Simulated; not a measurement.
# 3-layer 2H-CrSSe (2H stacking) in a perpendicular field, part 3 of 4

What dipole does a perpendicular field induce in the 3-layer 2H-CrSSe (2H stacking)? A positive field points along +c.

Plane-wave DFT, PBEsol-D3(BJ), built-in PAW (the session's first sound run).

So far. Step 6 (Single point, field 0.5 V/Å): The dipole is 0.299 e·Å, 0.375 e·Å from its value without field. Step 7 (Atoms held, field -0.3 V/Å): The dipole is -0.298 e·Å, -0.223 e·Å from its value without field, and the gap 0.035 eV.

### 8. Response, atoms held

This step: plane-wave DFT, PBEsol-D3(BJ), built-in PAW; response to a field along the normal, atoms held.

The dipoles give the slope, and the difference of two potentials shows where the field is screened.

Numbers from this step:

```yaml
equivalent_conductor_thickness_p_eps_0ae: 16.80 Å
distance_between_the_outer_atoms: 14.81 Å
```

The dipole of the cell by applied field:

```
applied field (V/Å)  dipole of the cell (e·Å)
             -0.300                    -0.298
             -0.100                    -0.150
              0.000                   -0.0754
              0.100                   -7.1e-4
              0.500                     0.299
```

Local field over the applied field, running mean. From the potentials at -0.1 and 0.1 V/Å; running mean over 2.5 Å. Local field over applied field against z:

```csv
z (Å),local field over applied field
5,0.995
6,0.957
7,0.769
8,0.426
9,0.126
10,0.0293
11,0.0144
12,0.00703
13,0.0179
14,0.0183
15,0.00848
16,0.00226
17,0.00685
18,0.0310
19,0.0605
20,0.0567
21,0.0306
22,0.0196
23,0.0480
24,0.201
25,0.540
26,0.855
27,0.979
28,0.998
```

The induced electron density oscillates, so the rows of the table below give means over windows of 1 Å about each position, cut where the curve ends. Its maxima inside the range that stand out by 2 % of the span (Å: e/Å³ per V/Å): 7.9: 0.00362, 10.6: 0.00156, 11.2: 2.7e-4, 14.0: 1.7e-4, 16.8: 2.6e-4, 17.9: 5.5e-5, 19.7: 4.4e-4, 20.7: 4.7e-4, 22.0: 4.1e-4, 22.8: 8.2e-4, 23.9: -6.5e-4. Its minima: 10.2: -0.00107, 10.9: -4.0e-4, 12.8: -2.1e-4, 15.9: -1.6e-4, 17.4: -3.0e-4, 18.7: -6.9e-4, 20.3: 1.4e-4, 21.6: -6.5e-4, 22.3: -3.3e-4, 23.6: -0.00110, 24.8: -0.00370.

Electrons, planar mean, per unit field. Induced electron density against z; means over each step:

```
z (Å)  induced electron density (e/Å³ per V/Å)
    5                                   2.8e-5
    6                                   2.4e-4
    7                                  0.00152
    8                                  0.00292
    9                                   8.0e-4
   10                                  -3.2e-4
   11                                   3.6e-4
   12                                  -7.1e-5
   13                                  -1.3e-4
   14                                   1.3e-4
   15                                   6.0e-5
   16                                  -4.3e-5
   17                                  -1.0e-5
   18                                  -1.8e-4
   19                                  -2.8e-4
   20                                   2.9e-4
   21                                   1.6e-4
   22                                  -1.7e-4
   23                                   2.4e-5
   24                                 -0.00123
   25                                 -0.00309
   26                                  -8.8e-4
   27                                  -1.2e-4
   28                                  -1.3e-5
```

The smaller of the gaps on the path and on the k-mesh, counted as 0 under 0.03 eV. The gap by applied field:

```csv
applied field (V/Å),gap (eV)
-0.300,0.0352
-0.100,0
0.000,0
0.100,0
0.500,0
```

By hand: between -0.1 and 0.1 V/Å the dipole changes by 0.1491 e·Å, a slope of 0.7456 e·Å²/V. A perfect conductor of thickness t has p = ε₀AEt, so t = 180.95 × 0.7456 / 8.029 = 16.80 Å (e/ε₀ = 180.95 V·Å, A in Å²).

The induced dipole is that of a conductor 16.80 Å thick.

### 9. With spin-orbit coupling, k-mesh 12×12×1

This step: plane-wave DFT, PBE, fully relativistic PAW with spin-orbit coupling.

Heavy atoms split their bands by spin-orbit coupling, so this run uses fully relativistic files and two-component states.

The input, input.yaml:

```yaml
crystal:
  lattice:
    - [3.044847134, 0.0, 0.0]
    - [-1.522423567, 2.6369149687, 0.0]
    - [0.0, 0.0, 32.8130889193]
  atoms:
    - { symbol: Se, position: [0.3333333333, 0.6666666667, 0.2742807915] }
    - { symbol: Cr, position: [0.0, 0.0, 0.323286873] }
    - { symbol: S, position: [0.3333333333, 0.6666666667, 0.3666158795] }
    - { symbol: Se, position: [0.0, 0.0, 0.4540006374] }
    - { symbol: Cr, position: [0.3333333333, 0.6666666667, 0.5030452468] }
    - { symbol: S, position: [0.0, 0.0, 0.546312892] }
    - { symbol: Se, position: [0.3333333333, 0.6666666667, 0.6332523198] }
    - { symbol: Cr, position: [0.0, 0.0, 0.6822832624] }
    - { symbol: S, position: [0.3333333333, 0.6666666667, 0.7257192085] }
kpoints:
  mp_grid: { grid: [12, 12, 1] }
  band_path:
    path: [[0, 0, 0], [0.5, 0, 0], [0.33333333, 0.33333333, 0], [0, 0, 0]]
    npoints: 16
hamiltonian:
  xc: pbe
  pseudopotentials: { kind: paw_fr }
magnetization:
  noncollinear: true
  spin_orbit: true
scf:
  occupations: { method: fermi_dirac, width: 0.02585 }
  convergence: { dr2_threshold: 1.0e-09 }
efield:
  axis: 3
  dipole_correction: true
  ramp_position: 0.97
  ramp_width: 0.06
  amplitude: 0
output:
  write_potential: true
  write_density: true
  volumetric_format: npy
```

Launch:

```console
> dft run input.yaml --threads 4 --pin off --max-ram 12288MiB --backend cpu --events-out ev --progress --plain --runs-dir out
```

Numbers of over 12 decimals in the logs are rounded to 6 here.

The program printed:

```text
[...]
non-collinear run that drives no moment, with spin-orbit: no starting moment large enough to seed its density (crystal.atoms[].spin), no starting occupations that ask for one, no magnetisation constraint and no magnetic field, so the semilocal B_xc is pinned to zero
Crystal: 9 atoms, lattice volume = 263.456 Å³
Basis set: ecut = 420 eV, 5101 PW (Γ)
Bands: 130, of which v1, the nominal top of the filled ones, is band 108 counted from 1 (107 counted from 0)
Symmetry: 6 space group operations + 6 with time reversal
[...]
k-points: 19 of 144 (time reversal used)
Projection manifold: j_resolved (fully-relativistic pseudo-atomic orbitals)
[...]
SCF iter   1: F=—  HF=-29260.322017 eV  |F-HF|=—  |Δ(HF+E_count)|=         —  Δρ=1.35e-1  dr2=5.49e1  dr2_m=0.00e0 (ungated)  ethr=3.10e-3  |M|=0.00e0 ∫|m|=0.00e0 μB  |m|>n=0.0e0 m-floor=0.0e0 τ_xc=0.0e0  β_m=0.30  p=-0.000 e·Å  D=-5.71e-7 V/Å  ΔV_dip=0.00 eV  dr2_dipole=2.35e-1  V_vac-E_F(+/−)=4.62/4.62 eV  ⟨swp⟩=9.1  Hψ=12832  notcnv=0
[...]
spin=Noncollinear: Resta preconditioning applied to the charge; magnetization (m_x, m_y, m_z) channels mix plain (no charge-response kernel on spin).
SCF iter   2: F=—  HF=-29254.958847 eV  |F-HF|=—  |Δ(HF+E_count)|=    5.36e0  Δρ=8.02e-2  dr2=3.26e1  dr2_m=0.00e0 (ungated)  ethr=3.10e-3  |M|=0.00e0 ∫|m|=0.00e0 μB  |m|>n=0.0e0 m-floor=0.0e0 τ_xc=0.0e0  β_m=0.57  p=-0.053 e·Å  D=-3.63e-2 V/Å  ΔV_dip=1.19 eV  dr2_dipole=2.98e-1  V_vac-E_F(+/−)=7.66/6.47 eV  ⟨swp⟩=4.0  Hψ=5946  notcnv=0  defer=284
[...]
spin=Noncollinear: LDOS preconditioning applied to the charge; magnetization (m_x, m_y, m_z) channels mix plain (no charge-response kernel on spin).
SCF iter   3: F=—  HF=-29252.987295 eV  |F-HF|=—  |Δ(HF+E_count)|=    1.97e0  Δρ=3.27e-2  dr2=7.30e0  dr2_m=0.00e0 (ungated)  ethr=3.10e-3  |M|=0.00e0 ∫|m|=0.00e0 μB  |m|>n=0.0e0 m-floor=0.0e0 τ_xc=0.0e0  β_m=0.50  p=-0.117 e·Å  D=-8.03e-2 V/Å  ΔV_dip=2.64 eV  dr2_dipole=2.42e-1  V_vac-E_F(+/−)=5.33/2.69 eV  ⟨swp⟩=4.3  Hψ=5828  notcnv=0  defer=246
[...]
SCF iter  21: F=-29252.217143 eV  HF=-29252.217143 eV  |F-HF|=1.64e-10  |Δ(HF+E_count)|=   3.09e-9  Δρ=2.76e-7  dr2=3.64e-10  dr2_m=0.00e0 (ungated)  ethr=1.00e-12  |M|=0.00e0 ∫|m|=0.00e0 μB  |m|>n=0.0e0 m-floor=0.0e0 τ_xc=0.0e0  p=-0.077 e·Å  D=-5.32e-2 V/Å  ΔV_dip=1.74 eV  dr2_dipole=1.43e-11  V_vac-E_F(+/−)=5.80/4.06 eV  ⟨swp⟩=11.6  Hψ=8791  notcnv=0
SCF 1 converged in 21 iterations: F = -29252.217143 eV  dr2 = 3.64e-10
[...]
SCF converged after 21 iterations
Magnetization: |M| = 0.0000 μB,  M = (+0.0000, +0.0000, +0.0000) μB
Absolute magnetization: 0.0000 μB (∫|m|)
  site 0: m = (+0.0000, +0.0000, +0.0000) μB, |m| = 0.0000 μB  (R = 0.98 Å)
  site 1: m = (+0.0000, +0.0000, +0.0000) μB, |m| = 0.0000 μB  (R = 0.93 Å)
  site 2: m = (+0.0000, +0.0000, +0.0000) μB, |m| = 0.0000 μB  (R = 0.93 Å)
  site 3: m = (+0.0000, +0.0000, +0.0000) μB, |m| = 0.0000 μB  (R = 0.98 Å)
  site 4: m = (+0.0000, +0.0000, +0.0000) μB, |m| = 0.0000 μB  (R = 0.93 Å)
  site 5: m = (+0.0000, +0.0000, +0.0000) μB, |m| = 0.0000 μB  (R = 0.93 Å)
  site 6: m = (+0.0000, +0.0000, +0.0000) μB, |m| = 0.0000 μB  (R = 0.98 Å)
  site 7: m = (+0.0000, +0.0000, +0.0000) μB, |m| = 0.0000 μB  (R = 0.93 Å)
  site 8: m = (+0.0000, +0.0000, +0.0000) μB, |m| = 0.0000 μB  (R = 0.93 Å)
Free energy (F): -29252.217143 eV
[...]
Internal energy: -29252.215434 eV  (E = F + TS)
E sigma→0 (E₀):  -29252.216288 eV
Entropy (-TS):   -0.001709 eV (-0.190 meV/atom)
Fermi energy:    4.584847 eV
Dipole field:    D = -0.053166 V/Å  (p = -0.077407 e·Å, saw-weighted, corrected)
Work function:   Φ+ = 5.8018 eV   Φ− = 4.0573 eV
[...]
--- Band table (eV; the first three rows and the last of 19) ---
  k-point 0: bands = [... 104 lower, 4.1844, 4.1844, 4.6144, 4.6144, 6.4643, 6.4643, 6.5305, 6.5305, ... 18 higher]
  k-point 1: bands = [... 104 lower, 4.1682, 4.1759, 4.5195, 4.5291, 6.2180, 6.2352, 6.4337, 6.4369, ... 18 higher]
  k-point 2: bands = [... 104 lower, 3.9839, 3.9941, 4.2432, 4.2533, 5.5006, 5.5088, 5.8526, 5.8531, ... 18 higher]
  k-point 18: bands = [... 104 lower, 3.9117, 3.9890, 4.4142, 4.4938, 4.5705, 4.5822, 4.9590, 4.9701, ... 18 higher]
```

It took 5.4 min on 4 threads of Arm Neoverse V1, shared host; peak memory 3.2 GiB; 21 min of CPU time.

This step gave:

```yaml
energy_at_zero_smearing: -29252.2163 eV
work_function_upper_face: 5.802 eV
work_function_lower_face: 4.057 eV
dipole_along_the_normal: -0.07741 e·Å
step_between_the_vacuum_levels: 1.745 eV
```

The electronic bands at the labelled points (eV, zero at the Fermi level):

```
  point  band 105  band 106  band 107  band 108  band 109  band 110  band 111  band 112
      Γ     -0.40     -0.40      0.03      0.03      1.88      1.88      1.95      1.95
halfway     -1.08     -1.07     -0.66     -0.65      0.44      0.44      0.90      0.90
      M     -0.87     -0.87     -0.73     -0.73      0.25      0.25      0.51      0.51
halfway     -0.86     -0.80     -0.35     -0.29      0.21      0.22      0.58      0.60
      K     -0.67     -0.60     -0.17     -0.09     -0.01      0.00      0.37      0.39
halfway     -1.07     -1.03     -0.57     -0.53      0.24      0.26      0.60      0.61
      Γ     -0.40     -0.40      0.03      0.03      1.88      1.88      1.95      1.95
```

The work function of the upper face is 5.80 eV.

### 10. With spin-orbit coupling, k-mesh 12×12×1, field 0.3 V/Å

The same in a field along the normal.

Edit input.yaml of step 9 so:

```diff
@@ -17,5 +17,3 @@
   mp_grid: { grid: [12, 12, 1] }
-  band_path:
-    path: [[0, 0, 0], [0.5, 0, 0], [0.33333333, 0.33333333, 0], [0, 0, 0]]
-    npoints: 16
+  band_path: { path: [[0, 0, 0], [0.12, 0, 0]], npoints: 24 }
 hamiltonian:
@@ -32,5 +30,5 @@
   dipole_correction: true
-  ramp_position: 0.97
-  ramp_width: 0.06
-  amplitude: 0
+  ramp_position: 0.9597
+  ramp_width: 0.076
+  amplitude: 0.3
 output:
```

The program printed:

```text
[...]
Crystal: 9 atoms, lattice volume = 263.456 Å³
Basis set: ecut = 420 eV, 5101 PW (Γ)
Bands: 130, of which v1, the nominal top of the filled ones, is band 108 counted from 1 (107 counted from 0)
Symmetry: 6 space group operations + 6 with time reversal
[...]
k-points: 19 of 144 (time reversal used)
[...]
k-point 0: bands = [... 104 lower, 4.2037, 4.2037, 4.6401, 4.6401, 6.4375, 6.4375, 6.5044, 6.5044, ... 18 higher]
  k-point 1: bands = [... 104 lower, 4.2039, 4.2089, 4.5489, 4.5559, 6.1891, 6.2064, 6.3847, 6.3952, ... 18 higher]
  k-point 2: bands = [... 104 lower, 3.9975, 4.0118, 4.2915, 4.3044, 5.4547, 5.4596, 5.8309, 5.8319, ... 18 higher]
  k-point 18: bands = [... 104 lower, 3.9038, 3.9816, 4.4533, 4.5329, 4.5457, 4.5574, 4.9510, 4.9622, ... 18 higher]
[key lines of the parts left out:]
SCF converged after 21 iterations
Magnetization: |M| = 0.0000 μB,  M = (+0.0000, +0.0000, +0.0000) μB
Free energy (F): -29252.227538 eV
Fermi energy:    4.589501 eV
Dipole field:    D = 0.100928 V/Å  (p = 0.146946 e·Å, saw-weighted, corrected)
```

The job ended after 4.3 min (4 threads; peak memory 3.2 GiB; 17 min of CPU time).

Numbers from this step:

| Item | Value |
| --- | --- |
| energy at zero smearing | -29252.2263 eV |
| dipole along the normal | 0.1469 e·Å |

The dipole is 0.147 e·Å.

### 11. Spin splitting near the zone centre

This step: plane-wave DFT, PBE, fully relativistic PAW with spin-orbit coupling; spin splitting near the zone centre.

Levels that meet at the zone centre are followed outwards; a split that grows in proportion to k gives the Rashba parameter as ΔE/2k.

This step gave:

| Quantity | Value |
| --- | --- |
| largest split over 2k that stays linear in k | 0.2084 eV Å |

Groups of levels that meet at the zone centre and whose split, tested at two k, grows in proportion to k or stays under 1 meV; groups that fail this test are left out. Spin splitting, by row:

```
level at the first point (eV from the Fermi level)  states  split at k = 0.036 1/A (eV)  split over 2k (eV Å)
                                            -1.845       2                       0.0149                0.2084
                                            -1.535       2                       0.0101                0.1413
                                            -1.455       2                            0                     0
                                           -0.9953       2                       0.0064               0.08953
                                           -0.9104       2                      2.00e-4                     0
                                            -0.633       2                        0.004               0.05596
                                           -0.3858       2                       0.0015               0.02098
                                            0.0506       2                       0.0019               0.02658
```

[end of part 3 of 4]

[Logs are printed without paths, hosts, clocks, repeated set-up lines and the standing remarks that a program may print on its own settings, such as how far it seeks lower states.]

[Hosts, paths, dates, database ids (printed as entryN), source tags and the programs' standing remarks are cut or masked in the printed files.]

[Maps of the electrostatic potential energy from the program leave out the sawtooth potential of an applied field or a dipole correction, so their vacuum need not be flat; planar profiles and work functions include it.]
